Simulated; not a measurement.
## λ, α²F and ρ(T) of BaNi2P2 (I4/mmm)

Wanted: the electron–phonon coupling λ, α²F(ω) and the phonon-limited resistivity of BaNi2P2 (I4/mmm), on meshes from cheap to dear.

Calculated with an electronic-structure code; DFT PBEsol, scalar-relativistic, plane waves, PAW.

This is a report of a sequence of runs, with most program output left out.

## 1. Set-up

It takes space group I4/mmm (No. 139, tetragonal). The conventional cell has a = 3.909 Å, b = 3.909 Å, c = 12.082 Å, α = 90.00°, β = 90.00°, γ = 90.00°. Nearest to Ba lie 10 P at 3.38 to 4.10 Å and 8 Ni at 3.60 Å and 4 Ba at 3.91 Å. Nearest to Ni lie 4 P at 2.23 Å and 4 Ni at 2.76 Å and 4 Ba at 3.60 Å. P has 4 Ni at 2.23 Å and 5 Ba at 3.38 to 4.10 Å and 9 P at 3.51 to 3.91 Å nearest. Farther neighbours are not listed.

## 2. Relaxation

The structure is brought to rest under this functional.

Contents of input.yaml:

```yaml
crystal:
  lattice:
    - [-1.9547469421, 1.9547469421, 6.041130156]
    - [1.9547469421, -1.9547469421, 6.041130156]
    - [1.9547469421, 1.9547469421, -6.041130156]
  atoms:
    - { symbol: Ba, position: [0.0, 0.0, 0.0] }
    - { symbol: Ni, position: [0.75, 0.25, 0.5] }
    - { symbol: Ni, position: [0.25, 0.75, 0.5] }
    - { symbol: P, position: [0.66077013, 0.66077013, 0.0] }
    - { symbol: P, position: [0.33922987, 0.33922987, 0.0] }
kpoints:
  mp_grid: { grid: [10, 10, 10] }
hamiltonian:
  xc: pbesol
scf:
  occupations: { method: gaussian, width: 0.1 }
output:
  forces: true
  stress: true
  eigenvalues: true
relax:
  adjacent_minimum: "off"
  f_tol: 0.005
  max_steps: 80
  cell: { stress_tol: 0.05 }
```

The run is started by

```bash
$ dft run input.yaml --threads 16 --pin off --max-ram 61440MiB --backend cuda --events-out ev --progress --plain --runs-dir out
```

Elapsed: 6.2 s, on 1 × NVIDIA GB200 with 16 threads of Arm Neoverse V2, shared host; peak memory 1.2 GiB.

This run has no spin polarisation, although Ni can carry a moment.

Step by step:

```csv
step,energy less that of the first step (eV),largest force component (eV/Å),pressure (GPa),volume (Å³)
1,0.0000,0.1202,-3.02,92.33
2,-0.0407,0.1250,0.43,87.42
3,-0.0466,0.0043,-0.24,88.48
4,-0.0472,0.0183,-0.07,88.36
5,-0.0476,0.0135,0.04,88.23
6,-0.0476,0.0037,-0.02,88.23
7*,-0.0469,0.0035,-0.02,88.23
```

Relaxation steps marked * repeat the geometry before them on a plane-wave basis chosen anew for their cell, so energy and pressure can jump there.

The run keeps the 16 symmetry operations that it works with, so distortions that break them were not tested.

| conventional cell, symmetrised | before | after | change |
| --- | --- | --- | --- |
| a (Å) | 3.909 | 3.855 | -1.4 % |
| b (Å) | 3.909 | 3.855 | -1.4 % |
| c (Å) | 12.082 | 11.874 | -1.7 % |
| volume (Å³/atom) | 18.47 | 17.65 | -4.4 % |

The atoms that moved most (Å, as changes of fractional coordinates times the final cell):

```
atom     dx     dy      dz  length
  P5  0.000  0.000   0.049   0.049
  P4  0.000  0.000  -0.049   0.049
```

This step gave:

```yaml
pressure: -0.01921 GPa
volume_per_atom: 17.65 Å³
metallic_on_mesh: yes
gap_on_the_k_mesh: 0 eV
```

The largest force is now 0.0035 eV/Å and the largest stress component 0.022 GPa.

## 3. Tight relaxation

Residual forces and stress shift phonon frequencies, so the cell is relaxed again, with tight thresholds and the mesh and smearing of this input.

Contents of input.yaml:

```yaml
crystal:
  lattice:
    - [-1.9275187023, 1.9275187023, 5.9371704356]
    - [1.9275187023, -1.9275187023, 5.9371704356]
    - [1.9275187023, 1.9275187023, -5.9371704356]
  atoms:
    - { symbol: Ba, position: [0.0, 0.0, 0.0] }
    - { symbol: Ni, position: [0.75, 0.25, 0.5] }
    - { symbol: Ni, position: [0.25, 0.75, 0.5] }
    - { symbol: P, position: [0.6566738541, 0.6566738541, 0.0] }
    - { symbol: P, position: [0.3433261459, 0.3433261459, 0.0] }
kpoints:
  mp_grid: { grid: [12, 12, 12] }
hamiltonian:
  xc: pbesol
scf:
  occupations: { method: methfessel_paxton, width: 0.2 }
output:
  forces: true
  stress: true
  eigenvalues: true
relax:
  adjacent_minimum: "off"
  f_tol: 0.001
  max_steps: 60
  cell: { stress_tol: 0.01 }
```

It took 5.6 s on 1 × NVIDIA GB200 with 16 threads; peak memory 1.2 GiB.

Step by step:

```
step  energy less that of the first step (eV)  largest force component (eV/Å)  pressure (GPa)  volume (Å³)
   1                                   0.0000                          0.0168           -0.03        88.23
   2                                   0.0000                          0.0085           -0.03        88.25
   3                                  -0.0001                          0.0007            0.02        88.23
   4                                   0.0000                          0.0008            0.00        88.25
   5                                  -0.0001                          0.0008            0.00        88.25
```

The log counts 1 steps on a newly chosen plane-wave basis, not all of them marked here; energy and pressure can jump at such steps.

```csv
"conventional cell, symmetrised",before,after,change
a (Å),3.855,3.858,+0.1 %
b (Å),3.855,3.858,+0.1 %
c (Å),11.874,11.861,-0.1 %
volume (Å³/atom),17.65,17.65,+0.0 %
```

The relaxed structure:

```cif
data_structure
_symmetry_space_group_name_H-M 'P 1'
_symmetry_Int_Tables_number 1
_cell_length_a 6.5279
_cell_length_b 6.5279
_cell_length_c 6.5279
_cell_angle_alpha 145.629
_cell_angle_beta 145.629
_cell_angle_gamma 49.398
_cell_volume 88.25
loop_
_atom_site_label
_atom_site_type_symbol
_atom_site_fract_x
_atom_site_fract_y
_atom_site_fract_z
_atom_site_occupancy
Ba1 Ba 0.00000 0.00000 0.00000 1
Ni2 Ni 0.75000 0.25000 0.50000 1
Ni3 Ni 0.25000 0.75000 0.50000 1
P4 P 0.65685 0.65685 0.00000 1
P5 P 0.34315 0.34315 0.00000 1
```

Numbers from this step:

| Property | Result |
| --- | --- |
| pressure | -0.001716 GPa |

The largest force is now 8.0e-4 eV/Å and the largest stress component 0.0059 GPa, small enough for phonons.

## 4. Electron–phonon run: q 3×3×3, k 9×9×9, scattering 16×16×16

Phonons, couplings and the Boltzmann equation in one run.

Contents of input.yaml:

```yaml
crystal:
  lattice:
    - [-1.9287590259, 1.9287590259, 5.9306970377]
    - [1.9287590259, -1.9287590259, 5.9306970377]
    - [1.9287590259, 1.9287590259, -5.9306970377]
  atoms:
    - { symbol: Ba, position: [0.0, 0.0, 0.0] }
    - { symbol: Ni, position: [0.75, 0.25, 0.5] }
    - { symbol: Ni, position: [0.25, 0.75, 0.5] }
    - { symbol: P, position: [0.6568529505, 0.6568529505, 0.0] }
    - { symbol: P, position: [0.3431470495, 0.3431470495, 0.0] }
kpoints:
  mp_grid: { grid: [9, 9, 9] }
hamiltonian:
  xc: pbesol
scf:
  occupations: { method: methfessel_paxton, width: 0.2 }
output:
  eigenvalues: true
phonons:
  method: dfpt
  qmesh: [3, 3, 3]
  temperatures: { t_max: 1000, t_step: 50 }
  qpath:
    path:
      - [0.0, 0.0, 0.0]
      - [0.0, 0.0, 0.5]
      - [0.25, 0.25, 0.25]
      - [0.0, 0.5, 0.0]
      - [0.0, 0.0, 0.0]
      - [0.5, 0.5, -0.5]
    npoints: 6
  electrical_resistivity:
    mesh: [16, 16, 16]
    temperatures: [20.0, 50.0, 80.0, 100.0, 150.0, 200.0, 273.0, 300.0, 400.0, 500.0, 600.0, 800.0]
  superconductivity: { mesh: [16, 16, 16] }
```

It took 1.9 min on 1 × NVIDIA GB200 with 16 threads; peak memory 8.3 GiB; 16 min of CPU time.

Numbers from this step:

```
zero-point energy                                                              : 0.1821 eV/cell
share of imaginary modes in the plain interpolation between solved wavevectors : 0
highest frequency, solved or plainly interpolated                              : 343.4 cm⁻¹
mean sound speed                                                               : 3.003 km/s
Debye temperature elastic                                                      : 343 K
Debye temperature (second moment)                                              : 415 K
resistivity at 300 K                                                           : 33.23 μΩ cm, mean of the axes
coupling constant λ                                                            : 0.6053
density of states at the Fermi level                                           : 1.745 states/eV a spin and cell
log mean phonon energy ħω_log                                                  : 15.74 meV
transport coupling constant λ_tr                                               : 0.6865, 0.6865, 0.639 (xx, yy, zz)
Drude plasma energy                                                            : 5.511, 5.511, 3.844 eV (xx, yy, zz)
resistivity times mean free path                                               : 8.111, 8.111, 18.53 × 10⁻¹⁶ Ω m² (xx, yy, zz)
second-moment phonon energy ħω₂                                                : 21.34 meV
```

Resistivity, by row:

```csv
T (K),ρ_xx (μΩ cm),ρ_yy,ρ_zz,"ρ by Ziman's lowest order, mean","ρ by relaxation times, mean",within 2 % of the coarser mesh
20,0.04238,0.04238,0.1083,0.1238,0.06904,no
50,1.499,1.499,2.902,2.399,1.88,no
80,4.144,4.144,7.856,5.876,5.074,no
100,6.045,6.045,11.48,8.379,7.4,no
150,10.92,10.92,20.96,14.84,13.45,no
200,15.78,15.78,30.49,21.29,19.51,no
273,22.71,22.71,44.19,30.59,28.21,no
300,25.24,25.24,49.21,34,31.39,no
400,34.49,34.49,67.76,46.56,43.1,no
500,43.69,43.69,86.43,59.15,54.82,no
600,52.87,52.87,105.4,71.82,66.63,no
800,71.33,71.33,144.2,97.61,90.65,no
```

By its own test the run is not converged in the mesh. λ = 0.605 and 33.2 μΩ cm at 300 K. The run's own test puts 11 % between its two finest meshes on the component of the resistivity at 300 K that moves most, so it is not converged.

(Continued in part 2 of 2.)

[Logs are printed without paths, hosts, clocks, repeated set-up lines and the standing remarks that a program may print on its own settings, such as how far it seeks lower states.]

[Hosts, paths, dates, database ids (printed as entryN), source tags and the programs' standing remarks are cut or masked in the printed files.]
